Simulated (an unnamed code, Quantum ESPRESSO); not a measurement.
# Be(0001), 4 layers against a metal electrode, part 4 of 6

How does the Fermi level of Be(0001), 4 layers move as charge is added against a counter-electrode?

Quantum ESPRESSO 7.5; plane-wave DFT, PBEsol, GBRV ultrasoft pseudopotentials; geometry by the unnamed code with PAW datasets.

So far. Step 8 (Ground state: charge 0.0272 e): The electrode's potential over the Fermi level goes from 7.330 to 9.295 eV, the far face's from 5.405 to 5.389 eV. Step 8 (Ground state: charge 0.0272 e): Gauss's law asks for a slope of 180.95 q/A = 1.084 eV/Å in the gap; the run gives 1.086.

### 10. SCF with pw.x: constant Fermi level -5.0 eV

GC-SCF turns the question round: the Fermi level is set (gcscf_mu, against the electrode) and the charge is found.

mu0.in

```
&control
  prefix = 'mu0'
  outdir = './out'
  pseudo_dir = './pseudo'
  calculation = 'scf'
  tprnfor = .true.
/
&system
  ibrav = 0
  nat = 4
  ntyp = 1
  ecutwfc = 40
  ecutrho = 200
  occupations = 'smearing'
  smearing = 'mv'
  degauss = 0.02
  assume_isolated = 'esm'
  esm_bc = 'bc3'
  lgcscf = .true.
  gcscf_mu = -5.0
  gcscf_conv_thr = 0.001
/
&electrons
  conv_thr = 1e-09
  mixing_beta = 0.2
  electron_maxstep = 160
  mixing_mode = 'TF'
  diagonalization = 'rmm-davidson'
  diago_rmm_conv = .false.
  diago_full_acc = .true.
/
ATOMIC_SPECIES
  Be  9.0122  be_pbesol_v1.4.uspp.F.UPF
CELL_PARAMETERS angstrom
  2.29000000001942 0.00000000000000 0.00000000000000
  1.14500000000971 1.98319817468318 0.00000000000000
  0.00000000000000 0.00000000000000 20.38264500000000
ATOMIC_POSITIONS crystal
  Be  0.666666666667 0.666666666667 -0.010216022798
  Be  0.000000000000 0.000000000000 0.077810580202
  Be  0.666666666667 0.666666666667 0.165800000394
  Be  -0.000000000000 0.000000000000 0.255522753107
K_POINTS automatic
  12 12 1 0 0 0
```

Command:

```
$ OMP_NUM_THREADS=1 mpirun -n 2 pw.x -nk 2 -in mu0.in > mu0.out
```

Output:

```text
[banner, memory and clock lines left out]
Program PWSCF v.7.5 starts
[citation notice left out]

[...]
Message from routine iosys:
[...]
Message from routine setup:
[...]
bravais-lattice index     =            0
     lattice parameter (alat)  =       4.3275  a.u.
     unit-cell volume          =     624.6816 (a.u.)^3
     number of atoms/cell      =            4
     number of atomic types    =            1
     number of electrons       =        16.00
     number of Kohn-Sham states=           12
     kinetic-energy cutoff     =      40.0000  Ry
     charge density cutoff     =     200.0000  Ry
     scf convergence threshold =      1.0E-09
     mixing beta               =       0.2000
     number of iterations used =            8  TF        mixing
     Exchange-correlation= SLA  PW   PSX  PSC
                           (   1   4  10   8   0   0   0)

     Effective Screening Medium Method
     Boundary Conditions: Vacuum-Slab-Metal
     total charge in unit cell        =   0.0000
     grid points for fit at edges     =        4

     >>>>> Grand-Canonical SCF is activated <<<<<
     Initial Total Charge  =     0.000000 e
     Target Fermi Energy   =    -5.000000 eV
     Thr. of Fermi Energy  =     0.001000 eV
     Wave-shift of Kerker  =     0.400000 bohr^-1
     Wave-shift of Hartree =     1.500000 bohr^-1
     Mixing Rate of Fermi  =     0.050000

[...]
PseudoPot. # 1 for Be read from file:
     ./pseudo/be_pbesol_v1.4.uspp.F.UPF
     Pseudo is Ultrasoft, Zval =  4.0
     Generated by new atomic code, or converted to UPF format
     Using radial grid of  769 points,  6 beta functions with:
                l(1) =   0
                l(2) =   0
                l(3) =   0
                l(4) =   1
                l(5) =   1
                l(6) =   2
     Q(r) pseudized with 10 coefficients,  rinner =    1.000   1.000   1.000
                                                       1.000   1.000

     atomic species   valence    mass     pseudopotential
     Be                4.00     9.01220     Be( 1.00)

      6 Sym. Ops. (no inversion) found

[...]
number of k points=    19  Marzari-Vanderbilt smearing, width (Ry)=  0.0200
[...]
Dense  grid:    29861 G-vectors     FFT dimensions: (  20,  20, 180)

     Smooth grid:    21257 G-vectors     FFT dimensions: (  18,  18, 160)

     Initial potential from superposition of free atoms

     starting charge      15.9994, renormalised to      16.0000

     negative rho (up, down):  4.399E-05 0.000E+00
     Starting wfcs are   20 randomized atomic wfcs

     Self-consistent Calculation

     iteration #  1     ecut=    40.00 Ry     beta= 0.20
     Davidson diagonalization with overlap
     ethr =  1.00E-05,  avg # of iterations = 65.3

     negative rho (up, down):  3.165E-05 0.000E+00

     total energy              =    -112.36063806 Ry
     estimated scf accuracy    <       0.02213036 Ry

     total charge of GC-SCF    =      -0.00196353 e
     the Fermi energy          =      -8.95771281 eV
                        (error :       3.95771281 eV)

     iteration #  2     ecut=    40.00 Ry     beta= 0.20
[...]
negative rho (up, down):  1.844E-05 0.000E+00

[...]
total energy              =    -112.30362253 Ry
     estimated scf accuracy    <       0.01468374 Ry

     total charge of GC-SCF    =      -0.00911240 e
     the Fermi energy          =      -8.08232726 eV
                        (error :       3.08232726 eV)

     iteration #  3     ecut=    40.00 Ry     beta= 0.20
     RMM-DIIS diagonalization
     c_bands:  1 eigenvalues not converged
     c_bands:  1 eigenvalues not converged
[...]
negative rho (up, down):  1.281E-05 0.000E+00

[...]
total energy              =    -112.31809127 Ry
     estimated scf accuracy    <       0.00368377 Ry

     total charge of GC-SCF    =      -0.00903263 e
     the Fermi energy          =      -5.45657930 eV
                        (error :       0.45657930 eV)

     iteration #  4     ecut=    40.00 Ry     beta= 0.20
     RMM-DIIS diagonalization
[...]
negative rho (up, down):  1.080E-05 0.000E+00

[...]
total energy              =    -112.32035419 Ry
     estimated scf accuracy    <       0.00380708 Ry

     total charge of GC-SCF    =      -0.01088734 e
     the Fermi energy          =      -6.07412383 eV
                        (error :       1.07412383 eV)

     iteration #  5     ecut=    40.00 Ry     beta= 0.20
[...]
negative rho (up, down):  5.545E-06 0.000E+00

[...]
total energy              =    -112.31215835 Ry
     estimated scf accuracy    <       0.00208941 Ry

     total charge of GC-SCF    =      -0.01363531 e
     the Fermi energy          =      -5.49244836 eV
                        (error :       0.49244836 eV)

     iteration #  6     ecut=    40.00 Ry     beta= 0.20
     RMM-DIIS diagonalization
[...]
negative rho (up, down):  1.873E-06 0.000E+00

[...]
total energy              =    -112.31377293 Ry
     estimated scf accuracy    <       0.00044288 Ry

     total charge of GC-SCF    =      -0.00959558 e
     the Fermi energy          =      -4.62396100 eV
                        (error :       0.37603900 eV)

[...]
iteration # 26     ecut=    40.00 Ry     beta= 0.20
     RMM-DIIS diagonalization
     c_bands:  1 eigenvalues not converged
     c_bands:  1 eigenvalues not converged
     c_bands:  1 eigenvalues not converged
     c_bands:  1 eigenvalues not converged
     c_bands:  1 eigenvalues not converged
     c_bands:  2 eigenvalues not converged
[...]
negative rho (up, down):  5.278E-05 0.000E+00

[...]
total energy              =    -112.31079482 Ry
     estimated scf accuracy    <          3.3E-09 Ry

     total charge of GC-SCF    =      -0.00288608 e
     the Fermi energy          =      -4.99951817 eV
                        (error :       0.00048183 eV)

     iteration # 27     ecut=    40.00 Ry     beta= 0.20
     RMM-DIIS diagonalization
     c_bands:  1 eigenvalues not converged
     c_bands:  2 eigenvalues not converged
     c_bands:  2 eigenvalues not converged
     c_bands:  2 eigenvalues not converged
     c_bands:  1 eigenvalues not converged
     c_bands:  2 eigenvalues not converged
     c_bands:  1 eigenvalues not converged
[...]
negative rho (up, down):  7.177E-05 0.000E+00

[...]
total energy              =    -112.31077220 Ry
     estimated scf accuracy    <          2.0E-09 Ry

     total charge of GC-SCF    =      -0.00284477 e
     the Fermi energy          =      -4.99900611 eV
                        (error :       0.00099389 eV)

     iteration # 28     ecut=    40.00 Ry     beta= 0.20
     RMM-DIIS diagonalization
     c_bands:  2 eigenvalues not converged
     c_bands:  2 eigenvalues not converged
     c_bands:  2 eigenvalues not converged
     c_bands:  2 eigenvalues not converged
     c_bands:  2 eigenvalues not converged
     c_bands:  2 eigenvalues not converged
     c_bands:  2 eigenvalues not converged
[...]
negative rho (up, down):  6.366E-05 0.000E+00

[...]
total energy              =    -112.31075985 Ry
     estimated scf accuracy    <          1.5E-09 Ry

     total charge of GC-SCF    =      -0.00284222 e
     the Fermi energy          =      -4.99973404 eV
                        (error :       0.00026596 eV)

     iteration # 29     ecut=    40.00 Ry     beta= 0.20
     RMM-DIIS diagonalization
     c_bands:  2 eigenvalues not converged
     c_bands:  2 eigenvalues not converged
     c_bands:  2 eigenvalues not converged
     c_bands:  1 eigenvalues not converged
     c_bands:  2 eigenvalues not converged
     c_bands:  2 eigenvalues not converged
     c_bands:  2 eigenvalues not converged
[...]
negative rho (up, down):  4.164E-05 0.000E+00

[...]
End of self-consistent calculation

          k = 0.0000 0.0000 0.0000 (  2735 PWs)   bands (ev):

  -103.4096-103.3735-103.3230-103.2803 -14.9462 -13.5341 -11.4066  -8.1092
    -6.9919  -1.2892  -0.2968   0.6920

          k = 0.0000 0.0962 0.0000 (  2733 PWs)   bands (ev):

  -103.4087-103.3727-103.3222-103.2796 -14.7493 -13.3347 -11.2017  -7.9062
    -6.7438  -1.1304  -0.0464   0.9207

[...]
the Fermi energy is    -4.9996 ev

!    total energy              =    -112.31072985 Ry
     estimated scf accuracy    <          5.9E-10 Ry

!    total charge of GC-SCF    =      -0.00280036 e
     smearing contrib. (-TS)   =      -0.00080718 Ry
     internal energy E=F+TS    =    -112.30992267 Ry

     The total energy is F=E-TS. E is the sum of the following terms:
     one-electron contribution =   -4947.02005447 Ry
     hartree contribution      =    2453.32478098 Ry
     xc contribution           =     -19.66436632 Ry
     ewald contribution        =    2401.04868802 Ry
     pot.stat. contrib. (-muN) =       0.00102911 Ry

     convergence has been achieved in  29 iterations

     Forces acting on atoms (cartesian axes, Ry/au):

     atom    1 type  1   force =     0.00000000    0.00000000   -0.00357589
     atom    2 type  1   force =     0.00000000    0.00000000    0.00409190
     atom    3 type  1   force =     0.00000000    0.00000000   -0.00039662
     atom    4 type  1   force =     0.00000000    0.00000000   -0.00029923

     Total force =     0.005457     Total SCF correction =     0.000173

[...]
```

Read from the output:

| Property | Result |
| --- | --- |
| Fermi energy | -5.000 eV |
| charge found by GC-SCF | -0.002800 e |
| vacuum line at the lower end of the cell, over the Fermi level | 5.408 eV |
| slope of the potential above | -0.1106 eV/Å |
| vacuum line at the upper end of the cell, over the Fermi level | 5.000 eV |

The potential energy, planar mean oscillates, so the rows of the table below give means over windows of 1 Å about each position, cut where the curve ends. Its maxima inside the range that stand out by 2 % of the span (Å: eV): 0.7: -1.05, 2.5: -1.15, 4.3: -0.834. Its minima: -0.2: -7.61, 1.6: -7.85, 3.4: -7.88, 5.2: -7.63.

Electrostatic potential energy of an electron; zero at the Fermi level. The potential energy, planar mean by z; means over each step:

z (Å), potential energy, planar mean (eV) and a bar from the least value:
```
      -10       5.41 ##############################
       -9       5.41 ##############################
       -8       5.41 ##############################
       -7       5.41 ##############################
       -6       5.41 ##############################
       -5       5.41 ##############################
       -4       5.41 ##############################
       -3       5.37 ##############################
       -2       4.88 #############################
       -1      -0.48 ###############
        0      -6.20 
        1      -4.03 ######
        2      -5.17 ###
        3      -5.42 ##
        4      -3.73 ######
        5      -6.21 
        6      -0.48 ###############
        7       4.82 ############################
        8       5.21 #############################
        9       5.13 #############################
       10       5.04 #############################
```

Gauss's law asks for a slope of 180.95 q/A = -0.112 eV/Å in the gap; the run gives -0.111.

### 11. SCF with pw.x: constant Fermi level -3.0 eV

mu1.in, as its differences from the input of step 10:

```diff
@@ -1,3 +1,3 @@
 &control
-  prefix = 'mu0'
+  prefix = 'mu1'
   outdir = './out'
@@ -19,3 +19,3 @@
   lgcscf = .true.
-  gcscf_mu = -5.0
+  gcscf_mu = -3.0
   gcscf_conv_thr = 0.001
```

Command:

```
$ OMP_NUM_THREADS=1 mpirun -n 2 pw.x -nk 2 -in mu1.in > mu1.out
```

Output:

```text
[banner, memory and clock lines left out]
Program PWSCF v.7.5 starts
[...]
Message from routine iosys:
[...]
Message from routine setup:
[...]
number of electrons       =        16.00
     number of Kohn-Sham states=           12
     kinetic-energy cutoff     =      40.0000  Ry
     charge density cutoff     =     200.0000  Ry
[...]
number of k points=    19  Marzari-Vanderbilt smearing, width (Ry)=  0.0200
[...]
Dense  grid:    29861 G-vectors     FFT dimensions: (  20,  20, 180)
[...]
negative rho (up, down):  4.399E-05 0.000E+00
     Starting wfcs are   20 randomized atomic wfcs
[...]
negative rho (up, down):  3.168E-05 0.000E+00
[...]
estimated scf accuracy    <       0.02221842 Ry
[...]
the Fermi energy          =      -8.85771281 eV
[...]
negative rho (up, down):  1.881E-05 0.000E+00
[...]
estimated scf accuracy    <       0.01468974 Ry
[...]
the Fermi energy          =      -7.87436578 eV
[...]
negative rho (up, down):  1.271E-05 0.000E+00
[...]
estimated scf accuracy    <       0.00515134 Ry
[...]
the Fermi energy          =      -4.98943202 eV
[...]
negative rho (up, down):  7.079E-06 0.000E+00
[...]
estimated scf accuracy    <       0.00281450 Ry
[...]
the Fermi energy          =      -3.42810525 eV
[...]
negative rho (up, down):  6.398E-06 0.000E+00
[...]
estimated scf accuracy    <       0.00151944 Ry
[...]
the Fermi energy          =      -1.69472144 eV
[...]
negative rho (up, down):  4.314E-06 0.000E+00
[...]
estimated scf accuracy    <       0.00116896 Ry
[...]
the Fermi energy          =      -1.76825405 eV
[...]
negative rho (up, down):  2.117E-06 0.000E+00
[...]
estimated scf accuracy    <       0.00103531 Ry
[...]
the Fermi energy          =      -3.59743752 eV
[...]
negative rho (up, down):  1.295E-06 0.000E+00
[...]
estimated scf accuracy    <       0.00029424 Ry
[...]
the Fermi energy          =      -2.46492716 eV
[...]
negative rho (up, down):  1.180E-07 0.000E+00
[...]
estimated scf accuracy    <       0.00019334 Ry
[...]
the Fermi energy          =      -2.44312433 eV
[...]
negative rho (up, down):  3.061E-08 0.000E+00
[...]
estimated scf accuracy    <       0.00005341 Ry
[...]
the Fermi energy          =      -3.16456997 eV
[...]
negative rho (up, down):  2.390E-08 0.000E+00
[...]
estimated scf accuracy    <       0.00002628 Ry
[...]
the Fermi energy          =      -2.99580210 eV
[...]
negative rho (up, down):  1.327E-08 0.000E+00
[...]
estimated scf accuracy    <       0.00002394 Ry
[...]
the Fermi energy          =      -2.90435338 eV
[...]
estimated scf accuracy    <       0.00000603 Ry
[...]
the Fermi energy          =      -2.95854741 eV
[...]
estimated scf accuracy    <       0.00000158 Ry
[...]
the Fermi energy          =      -2.97078077 eV
[...]
estimated scf accuracy    <       0.00000133 Ry
[...]
the Fermi energy          =      -2.97863069 eV
[...]
estimated scf accuracy    <       0.00000050 Ry
[...]
the Fermi energy          =      -2.97829582 eV
[...]
estimated scf accuracy    <       0.00000045 Ry
[...]
the Fermi energy          =      -2.99086008 eV
[...]
negative rho (up, down):  4.542E-05 0.000E+00
[...]
estimated scf accuracy    <       0.00000039 Ry
[...]
the Fermi energy          =      -2.99170813 eV
[...]
negative rho (up, down):  5.288E-05 0.000E+00
[...]
estimated scf accuracy    <       0.00000013 Ry
[...]
the Fermi energy          =      -2.99645878 eV
[...]
negative rho (up, down):  7.961E-05 0.000E+00
[...]
estimated scf accuracy    <       0.00000010 Ry
[...]
the Fermi energy          =      -2.99689467 eV
[...]
negative rho (up, down):  8.478E-05 0.000E+00
[...]
estimated scf accuracy    <       0.00000002 Ry
[...]
the Fermi energy          =      -3.00007394 eV
[...]
negative rho (up, down):  6.920E-05 0.000E+00
[...]
estimated scf accuracy    <       0.00000001 Ry
[...]
the Fermi energy          =      -2.99987173 eV
[...]
negative rho (up, down):  6.161E-05 0.000E+00
[...]
estimated scf accuracy    <          8.6E-09 Ry
[...]
the Fermi energy          =      -2.99959372 eV
[...]
negative rho (up, down):  8.045E-05 0.000E+00
[...]
estimated scf accuracy    <          4.0E-09 Ry
[...]
the Fermi energy          =      -2.99913909 eV
[...]
negative rho (up, down):  6.782E-05 0.000E+00
[...]
estimated scf accuracy    <          2.3E-09 Ry
[...]
the Fermi energy          =      -2.99982453 eV
[...]
negative rho (up, down):  5.402E-05 0.000E+00
[...]
estimated scf accuracy    <          1.2E-09 Ry
[...]
the Fermi energy          =      -2.99994777 eV
[...]
negative rho (up, down):  3.905E-05 0.000E+00
[...]
the Fermi energy is    -2.9997 ev
!    total energy              =    -112.31235852 Ry
     estimated scf accuracy    <          4.5E-10 Ry
!    total charge of GC-SCF    =      -0.01726145 e
     smearing contrib. (-TS)   =      -0.00073664 Ry
     internal energy E=F+TS    =    -112.31162188 Ry
[...]
one-electron contribution =   -4949.37754637 Ry
     hartree contribution      =    2455.68391853 Ry
     xc contribution           =     -19.67048814 Ry
     ewald contribution        =    2401.04868802 Ry
[...]
convergence has been achieved in  27 iterations
[...]
Total force =     0.005599     Total SCF correction =     0.000104
[...]
```

Read from the output:

- Fermi energy: -3.000 eV
- charge found by GC-SCF: -0.01726 e
- vacuum line at the lower end of the cell, over the Fermi level: 5.421 eV
- slope of the potential above: -0.6868 eV/Å
- vacuum line at the upper end of the cell, over the Fermi level: 3.000 eV

Gauss's law asks for a slope of 180.95 q/A = -0.688 eV/Å in the gap; the run gives -0.687.

[end of part 4 of 6]

[Logs are printed without paths, hosts, clocks, repeated set-up lines and the standing remarks that a program may print on its own settings, such as how far it seeks lower states.]

[Hosts, paths, dates, database ids (printed as entryN), source tags and the programs' standing remarks are cut or masked in the printed files.]

[Maps of the electrostatic potential energy from the unnamed code leave out the sawtooth potential of an applied field or a dipole correction, so their vacuum need not be flat; planar profiles and work functions include it.]
